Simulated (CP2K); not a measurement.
# Core excitations of chloroketene, part 2 of 3

Where do the core excitations of chloroketene lie (Cl L₂,₃ and C K edges), and which settings decide that?

CP2K 2026.2; core excitations of chloroketene by linear-response TDDFT with core-valence separation.

So far. Step 2 (Relaxing the start structure): The optimisation converged. Bond lengths (Å): O1–C2 1.177, C2–C3 1.323, C3–Cl4 1.737, C–H 1.086. Step 4 (GW2X correction, Cl L₂,₃ edge): The lowest line over the strength cut lies at 200.99 eV, against 198.26 eV (PBEh(45%), aug-pc-2).

### Step 5. C K edge, PBEh(45%), aug-pc-2

Level of this step: core excitations by linear-response TDDFT with core-valence separation, all-electron GAPW, PBEh(45%) (CP2K).

One atom of each bonding pattern is excited: C2 (bonded to C and O) and C3 (bonded to C, Cl and H).

Contents of run.inp:

```
&GLOBAL
  PROJECT mol
  RUN_TYPE ENERGY
  PRINT_LEVEL LOW
  PREFERRED_DIAG_LIBRARY SCALAPACK
&END GLOBAL
&FORCE_EVAL
  &DFT
    BASIS_SET_FILE_NAME EMSL_BASIS_SETS
    POTENTIAL_FILE_NAME POTENTIAL
    AUTO_BASIS RI_XAS MEDIUM
    CHARGE 0
    &MGRID
      CUTOFF 300
      REL_CUTOFF 50
      NGRIDS 5
    &END MGRID
    &QS
      METHOD GAPW
    &END QS
    &POISSON
      PERIODIC NONE
      PSOLVER WAVELET
    &END POISSON
    &SCF
      SCF_GUESS ATOMIC
      EPS_SCF 1.0E-07
      MAX_SCF 60
    &END SCF
    &XC
      &XC_FUNCTIONAL
        &HYB_GGA_XC_PBEH
          _BETA 0.45
        &END HYB_GGA_XC_PBEH
      &END XC_FUNCTIONAL
      &HF
        FRACTION 0.45
        &MEMORY
          MAX_MEMORY 4800
        &END MEMORY
      &END HF
    &END XC
    &XAS_TDP
      &DONOR_STATES
        DEFINE_EXCITED BY_INDEX
        ATOM_LIST 2 3
        STATE_TYPES 1s 1s
        N_SEARCH 8
        LOCALIZE
      &END DONOR_STATES
      TAMM_DANCOFF T
      N_EXCITED 30
      GRID C 150 200
      &KERNEL
        RI_REGION 3
        &XC_FUNCTIONAL
          &HYB_GGA_XC_PBEH
            _BETA 0.45
          &END HYB_GGA_XC_PBEH
        &END XC_FUNCTIONAL
        &EXACT_EXCHANGE
          FRACTION 0.45
        &END EXACT_EXCHANGE
      &END KERNEL
    &END XAS_TDP
    &LOCALIZE
    &END LOCALIZE
  &END DFT
  &SUBSYS
    &CELL
      ABC 12 12 12
      PERIODIC NONE
    &END CELL
    &TOPOLOGY
      &CENTER_COORDINATES
      &END CENTER_COORDINATES
    &END TOPOLOGY
    &COORD
      O     1.998761   -0.176348   -0.266475
      C     0.846870   -0.009492   -0.092243
      C    -0.448097    0.177655    0.101416
      Cl   -1.561255   -1.126379   -0.179807
      H    -0.836279    1.134565    0.437109
    &END COORD
    &KIND O
      BASIS_SET aug-pc-2
      POTENTIAL ALL
    &END KIND
    &KIND C
      BASIS_SET aug-pc-2
      POTENTIAL ALL
    &END KIND
    &KIND Cl
      BASIS_SET aug-pc-2
      POTENTIAL ALL
    &END KIND
    &KIND H
      BASIS_SET aug-pc-2
      POTENTIAL ALL
    &END KIND
  &END SUBSYS
&END FORCE_EVAL
```

Launch:

```
OMP_NUM_THREADS=2 cp2k.psmp -i run.inp -o run.out
```

Numbers of over 12 decimals in the logs are rounded to 6 here.

The program printed:

```text
 [... SCF ...]
 Total energy:                                              -611.975096
 [...]
  # Start of calculations for donor state of type 1s for atom   2 of kind C
    The following localized MO(s) have been associated with the donor state(s)
    based on the overlap with the components of a minimal STO basis:
                                             Spin   MO index     overlap(sum)
                                                1          3          0.99732
[...]
Mulliken population analysis retricted to the associated MO(s) yields:
                                                  Spin  MO index     charge
                                                     1         4      0.999
    Calculations done:
    First singlet XAS excitation energy (eV):                281.954922
  !===========================================================================!
  !     End of TDDFPT driven X-rays absorption spectroscopy calculations      !
  !===========================================================================!
 ENERGY| Total FORCE_EVAL ( QS ) energy [hartree]           -611.975096
```

The job ended after 95 s (2 threads of Arm Neoverse V1, shared host; peak memory 2.6 GiB; 2.8 min of CPU time).

211 basis functions. The leading line of an atom is its first one with 35 % of the strongest within 2.5 eV of its lowest line over the strength cut. The first lines with a strength over 0.0015, states within 0.01 eV together:

| atom | energy (eV) | states | strength, one atom |
| --- | --- | --- | --- |
| C2 (bonded to C and O) | 281.61 | 1 | 0.0744 |
|  | 284.95 | 1 | 0.0747 |
|  | 288.71 | 1 | 0.0041 |
|  | 290.46 | 1 | 0.0016 |
|  | 291.73 | 1 | 0.0040 |
|  | 292.63 | 1 | 0.0015 |
|  | 292.76 | 1 | 0.0036 |
| C3 (bonded to C, Cl and H) | 281.95 | 1 | 0.0145 |
|  | 284.01 | 1 | 0.0419 |
|  | 284.76 | 1 | 0.0126 |
|  | 285.82 | 1 | 0.0225 |
|  | 286.46 | 1 | 0.0189 |
|  | 286.97 | 1 | 0.0030 |
|  | 287.00 | 1 | 0.0024 |

On this uncorrected scale the thresholds (GW2X ionisation energy less its shift, from the run below) lie at C2 289.9 and C3 287.8 eV; lines above them are discretised continuum.

Broadened with Gaussians of full width 0.5 eV, alike atoms added (oscillator strength per eV; rows of zeros left out):

| E (eV) | sum | C2 | C3 |
| --- | --- | --- | --- |
| 281.00 | 0.002 | 0.002 | 0.000 |
| 281.25 | 0.035 | 0.035 | 0.000 |
| 281.50 | 0.126 | 0.123 | 0.003 |
| 281.75 | 0.128 | 0.111 | 0.017 |
| 282.00 | 0.052 | 0.025 | 0.027 |
| 282.25 | 0.012 | 0.001 | 0.010 |
| 282.50 | 0.001 | 0.000 | 0.001 |
| 283.50 | 0.004 | 0.000 | 0.004 |
| 283.75 | 0.037 | 0.000 | 0.037 |
| 284.00 | 0.078 | 0.000 | 0.078 |
| 284.25 | 0.044 | 0.001 | 0.043 |
| 284.50 | 0.032 | 0.015 | 0.017 |
| 284.75 | 0.114 | 0.090 | 0.024 |
| 285.00 | 0.148 | 0.136 | 0.012 |
| 285.25 | 0.054 | 0.052 | 0.003 |
| 285.50 | 0.018 | 0.005 | 0.013 |
| 285.75 | 0.040 | 0.000 | 0.040 |
| 286.00 | 0.033 | 0.000 | 0.033 |
| 286.25 | 0.028 | 0.000 | 0.028 |
| 286.50 | 0.036 | 0.000 | 0.036 |
| 286.75 | 0.020 | 0.000 | 0.020 |
| 287.00 | 0.012 | 0.001 | 0.012 |
| 287.25 | 0.006 | 0.001 | 0.005 |
| 287.50 | 0.007 | 0.001 | 0.006 |
| 287.75 | 0.021 | 0.000 | 0.021 |
| 288.00 | 0.029 | 0.000 | 0.029 |
| 288.25 | 0.030 | 0.001 | 0.029 |
| 288.50 | 0.033 | 0.005 | 0.028 |
| 288.75 | 0.019 | 0.008 | 0.011 |
| 289.00 | 0.007 | 0.006 | 0.001 |
| 289.25 | 0.008 | 0.004 | 0.004 |
| 289.50 | 0.016 | 0.002 | 0.015 |
| 289.75 | 0.018 | 0.001 | 0.017 |
| 290.00 | 0.012 | 0.003 | 0.009 |
| 290.25 | 0.016 | 0.005 | 0.011 |
| 290.50 | 0.031 | 0.005 | 0.026 |
| 290.75 | 0.030 | 0.002 | 0.028 |
| 291.00 | 0.015 | 0.001 | 0.014 |
| 291.25 | 0.011 | 0.003 | 0.008 |
| 291.50 | 0.011 | 0.006 | 0.006 |
| 291.75 | 0.020 | 0.009 | 0.011 |
| 292.00 | 0.024 | 0.007 | 0.017 |
| 292.25 | 0.022 | 0.005 | 0.017 |

### Step 6. GW2X correction, C K edge

Changed: GW2X switched on. The orbitals of the earlier run with this functional and basis are copied in, so most of the SCF is skipped.

Changes to run.inp since step 5:

```diff
@@ -25,3 +25,3 @@
     &SCF
-      SCF_GUESS ATOMIC
+      SCF_GUESS RESTART
       EPS_SCF 1.0E-07
@@ -64,2 +64,4 @@
       &END KERNEL
+      &GW2X
+      &END GW2X
     &END XAS_TDP
```

The program printed:

```text
 [... SCF ...]
 Total energy:                                              -611.975096
 [...]
  # Start of calculations for donor state of type 1s for atom   2 of kind C
    The following localized MO(s) have been associated with the donor state(s)
    based on the overlap with the components of a minimal STO basis:
                                             Spin   MO index     overlap(sum)
                                                1          3          0.99732
[...]
4                        0.000004
      Final GW2X shift for this donor MO (eV):   4.685258
    Calculations done:
    First singlet XAS excitation energy (eV):                286.640181
    Ionization potentials for XPS (GW2X):                    292.494911
  !===========================================================================!
  !     End of TDDFPT driven X-rays absorption spectroscopy calculations      !
  !===========================================================================!
 ENERGY| Total FORCE_EVAL ( QS ) energy [hartree]           -610.687398
```

It took 49 s on 2 threads; peak memory 2.9 GiB.

The closing ENERGY line (-610.687 Ha) differs from the SCF total energy (-611.975 Ha); it is printed after the GW2X step and isn't used here.

Against PBEh(45%) in aug-pc-2, the leading lines move by +6.00 eV (C2, to 287.61) and +4.69 eV (C3, to 288.70).

| atom | GW2X shift (eV) | core ionisation energy (eV) | leading line (eV) | term value (eV) |
| --- | --- | --- | --- | --- |
| C2 | 6.00 | 295.91 | 287.61 | 8.30 |
| C3 | 4.69 | 292.49 | 288.70 | 3.79 |

### Step 7. Another functional, Cl L₂,₃ edge

Changed: functional from PBEh(45%) to BHandHLYP.

Contents of run.inp:

```
&GLOBAL
  PROJECT mol
  RUN_TYPE ENERGY
  PRINT_LEVEL LOW
  PREFERRED_DIAG_LIBRARY SCALAPACK
&END GLOBAL
&FORCE_EVAL
  &DFT
    BASIS_SET_FILE_NAME EMSL_BASIS_SETS
    POTENTIAL_FILE_NAME POTENTIAL
    AUTO_BASIS RI_XAS MEDIUM
    CHARGE 0
    &MGRID
      CUTOFF 300
      REL_CUTOFF 50
      NGRIDS 5
    &END MGRID
    &QS
      METHOD GAPW
    &END QS
    &POISSON
      PERIODIC NONE
      PSOLVER WAVELET
    &END POISSON
    &SCF
      SCF_GUESS ATOMIC
      EPS_SCF 1.0E-07
      MAX_SCF 60
    &END SCF
    &RELATIVISTIC
      METHOD ZORA
      ZORA_TYPE MP
      TRANSFORMATION ATOM
    &END RELATIVISTIC
    &XC
      &XC_FUNCTIONAL
        &HYB_GGA_XC_BHANDHLYP
        &END HYB_GGA_XC_BHANDHLYP
      &END XC_FUNCTIONAL
      &HF
        FRACTION 0.5
        &MEMORY
          MAX_MEMORY 4800
        &END MEMORY
      &END HF
    &END XC
    &XAS_TDP
      &DONOR_STATES
        DEFINE_EXCITED BY_INDEX
        ATOM_LIST 4
        STATE_TYPES 2p
        N_SEARCH 8
        LOCALIZE
      &END DONOR_STATES
      TAMM_DANCOFF T
      N_EXCITED 16
      EXCITATIONS RCS_SINGLET
      EXCITATIONS RCS_TRIPLET
      SOC
      GRID Cl 150 200
      &KERNEL
        RI_REGION 3
        &XC_FUNCTIONAL
          &HYB_GGA_XC_BHANDHLYP
          &END HYB_GGA_XC_BHANDHLYP
        &END XC_FUNCTIONAL
        &EXACT_EXCHANGE
          FRACTION 0.5
        &END EXACT_EXCHANGE
      &END KERNEL
    &END XAS_TDP
    &LOCALIZE
    &END LOCALIZE
  &END DFT
  &SUBSYS
    &CELL
      ABC 12 12 12
      PERIODIC NONE
    &END CELL
    &TOPOLOGY
      &CENTER_COORDINATES
      &END CENTER_COORDINATES
    &END TOPOLOGY
    &COORD
      O     1.998761   -0.176348   -0.266475
      C     0.846870   -0.009492   -0.092243
      C    -0.448097    0.177655    0.101416
      Cl   -1.561255   -1.126379   -0.179807
      H    -0.836279    1.134565    0.437109
    &END COORD
    &KIND O
      BASIS_SET aug-pc-2
      POTENTIAL ALL
    &END KIND
    &KIND C
      BASIS_SET aug-pc-2
      POTENTIAL ALL
    &END KIND
    &KIND Cl
      BASIS_SET aug-pc-2
      POTENTIAL ALL
    &END KIND
    &KIND H
      BASIS_SET aug-pc-2
      POTENTIAL ALL
    &END KIND
  &END SUBSYS
&END FORCE_EVAL
```

The program printed:

```text
 [... SCF ...]
 Total energy:                                              -614.274180
 [...]
  # Start of calculations for donor state of type 2p for atom   4 of kind Cl
    The following localized MO(s) have been associated with the donor state(s)
    based on the overlap with the components of a minimal STO basis:
                                             Spin   MO index     overlap(sum)
                                                1          6          1.61781
[...]
1         8      1.000
    Calculations done:
    First singlet XAS excitation energy (eV):                200.116339
    First triplet XAS excitation energy (eV):                199.851720
    First SOC XAS excitation energy (eV):                    199.337008
  !===========================================================================!
  !     End of TDDFPT driven X-rays absorption spectroscopy calculations      !
  !===========================================================================!
 ENERGY| Total FORCE_EVAL ( QS ) energy [hartree]           -614.274180
```

Run time: 2 min. Hardware: 2 threads; peak memory 2.5 GiB; 3.4 min of CPU time.

The lowest line over the strength cut lies at 199.50 eV, against 198.26 eV (PBEh(45%), aug-pc-2).

### Step 8. Another basis, Cl L₂,₃ edge

Changed: basis from aug-pc-2 to pc-1.

Contents of run.inp:

```
&GLOBAL
  PROJECT mol
  RUN_TYPE ENERGY
  PRINT_LEVEL LOW
  PREFERRED_DIAG_LIBRARY SCALAPACK
&END GLOBAL
&FORCE_EVAL
  &DFT
    BASIS_SET_FILE_NAME EMSL_BASIS_SETS
    POTENTIAL_FILE_NAME POTENTIAL
    AUTO_BASIS RI_XAS MEDIUM
    CHARGE 0
    &MGRID
      CUTOFF 300
      REL_CUTOFF 50
      NGRIDS 5
    &END MGRID
    &QS
      METHOD GAPW
    &END QS
    &POISSON
      PERIODIC NONE
      PSOLVER WAVELET
    &END POISSON
    &SCF
      SCF_GUESS ATOMIC
      EPS_SCF 1.0E-07
      MAX_SCF 60
    &END SCF
    &RELATIVISTIC
      METHOD ZORA
      ZORA_TYPE MP
      TRANSFORMATION ATOM
    &END RELATIVISTIC
    &XC
      &XC_FUNCTIONAL
        &HYB_GGA_XC_PBEH
          _BETA 0.45
        &END HYB_GGA_XC_PBEH
      &END XC_FUNCTIONAL
      &HF
        FRACTION 0.45
        &MEMORY
          MAX_MEMORY 4800
        &END MEMORY
      &END HF
    &END XC
    &XAS_TDP
      &DONOR_STATES
        DEFINE_EXCITED BY_INDEX
        ATOM_LIST 4
        STATE_TYPES 2p
        N_SEARCH 8
        LOCALIZE
      &END DONOR_STATES
      TAMM_DANCOFF T
      N_EXCITED 16
      EXCITATIONS RCS_SINGLET
      EXCITATIONS RCS_TRIPLET
      SOC
      GRID Cl 150 200
      &KERNEL
        RI_REGION 3
        &XC_FUNCTIONAL
          &HYB_GGA_XC_PBEH
            _BETA 0.45
          &END HYB_GGA_XC_PBEH
        &END XC_FUNCTIONAL
        &EXACT_EXCHANGE
          FRACTION 0.45
        &END EXACT_EXCHANGE
      &END KERNEL
    &END XAS_TDP
    &LOCALIZE
    &END LOCALIZE
  &END DFT
  &SUBSYS
    &CELL
      ABC 12 12 12
      PERIODIC NONE
    &END CELL
    &TOPOLOGY
      &CENTER_COORDINATES
      &END CENTER_COORDINATES
    &END TOPOLOGY
    &COORD
      O     1.998761   -0.176348   -0.266475
      C     0.846870   -0.009492   -0.092243
      C    -0.448097    0.177655    0.101416
      Cl   -1.561255   -1.126379   -0.179807
      H    -0.836279    1.134565    0.437109
    &END COORD
    &KIND O
      BASIS_SET pc-1
      POTENTIAL ALL
    &END KIND
    &KIND C
      BASIS_SET pc-1
      POTENTIAL ALL
    &END KIND
    &KIND Cl
      BASIS_SET pc-1
      POTENTIAL ALL
    &END KIND
    &KIND H
      BASIS_SET pc-1
      POTENTIAL ALL
    &END KIND
  &END SUBSYS
&END FORCE_EVAL
```

The program printed:

```text
 [... SCF ...]
 Total energy:                                              -613.988420
 [...]
  # Start of calculations for donor state of type 2p for atom   4 of kind Cl
    The following localized MO(s) have been associated with the donor state(s)
    based on the overlap with the components of a minimal STO basis:
                                             Spin   MO index     overlap(sum)
                                                1          6          1.61426
[...]
1         8      1.000
    Calculations done:
    First singlet XAS excitation energy (eV):                198.654037
    First triplet XAS excitation energy (eV):                198.431082
    First SOC XAS excitation energy (eV):                    197.909795
  !===========================================================================!
  !     End of TDDFPT driven X-rays absorption spectroscopy calculations      !
  !===========================================================================!
 ENERGY| Total FORCE_EVAL ( QS ) energy [hartree]           -613.988420
```

It took 32 s on 2 threads; peak memory 1 GiB.

The lowest line over the strength cut lies at 198.06 eV, against 198.26 eV (PBEh(45%), aug-pc-2).

| atom | energy (eV) | states | strength, one atom |
| --- | --- | --- | --- |
| Cl4 (bonded to C) | 198.06 | 2 | 0.0050 |
|  | 199.58 | 2 | 0.0032 |
|  | 201.85 | 1 | 0.0005 |
|  | 201.87 | 1 | 0.0010 |

[end of part 2 of 3]

[Banner, clock and machine lines of the logs are left out without a mark of their own.]

[Logs are printed without paths, hosts, clocks, repeated set-up lines and the standing remarks that a program may print on its own settings, such as how far it seeks lower states.]

[Hosts, paths, dates, database ids (printed as entryN), source tags and the programs' standing remarks are cut or masked in the printed files.]
